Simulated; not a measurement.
Entries from a set of simulations; values are calculated unless marked as measured.

**Generalised stacking fault on (112) of a Nb-Li solid solution (54 atoms): cheaper and dearer calculations compared**

The cell holds 54 atoms: 30 Nb and 24 Li. Its edges and angles: a = 8.820 Å, b = 4.801 Å, c = 25.291 Å, α = 90.0°, β = 83.9°, γ = 90.0°. It derives from Nb and Li. bcc Nb (a = 3.3949 A), cell with z along [112], 3 x 1 x 3 periods; the third cell vector is tilted by 0.917 of 1/2<111> (its sense, twinning or antitwinning, isn't checked) and lengthened by 0.2 A, so the cell holds one fault; displaced by a Gaussian of 0.01 A; 24 of 54 Nb sites given to Li at random (lattice constant by Vegard's rule between Nb and Li). The structure's axis is c.

| Item | Value |
| --- | --- |
| method | Kohn-Sham DFT, PBE, PAW (set soft_2), plane waves (and 5 further levels or steps) |
| program | unnamed code |
| settings of one run | cutoff 420 eV, 2×4×1 k-mesh, Methfessel-Paxton occupations, smearing width 0.15 eV, threads 4, repeats 1×1×1 |
| cost | 10 runs, 19 min in all on 4 threads of Arm Neoverse V1, shared host (the runs of this entry) |
| notes | At 54 atoms the fastest of the runs at a preset level, support functions low, takes roughly 1.5 times the time of plane waves (whose run also made extra analyses, so the like-for-like ratio is larger), in 18 SCF cycles against 9. 46 levels are partly filled, by over 2 % (on the run’s k-points), as in a metal. The geometry was built by rule, was displaced at random and isn’t relaxed at this level: its force components are 0.49 eV/Å r.m.s. The host structure and its lattice constant were typed by rule, without a check against the phase diagram. |
| free energy per atom | -2619.4852 eV/atom |
| density | 4.606 g/cm³ |
| pressure | -10.49 GPa |
| r.m.s. force component | 0.4873 eV/Å |
| wall time of the 9 DFT runs | 19 min |

No finished run tests a higher cutoff or a denser k-mesh on its own, so convergence there is open, and in a cell without a clear gap sampling can be the largest error. Of the numerical variants, cutoff 350 eV (0.062 %), support functions medium (0.21 %), support functions low (0.22 %) and cutoff 300 eV (0.24 %) stay within 1 % of the reference; Γ point alone (129 %) lies over 1 %. Among the changes of functional, dispersion, potentials or spin set against this reference, functional BLYP moves the forces most, by 79 meV/Å r.m.s. (16 %).

[Hosts, paths, dates, database ids (printed as entryN), source tags and the programs' standing remarks are cut or masked in the printed files.]
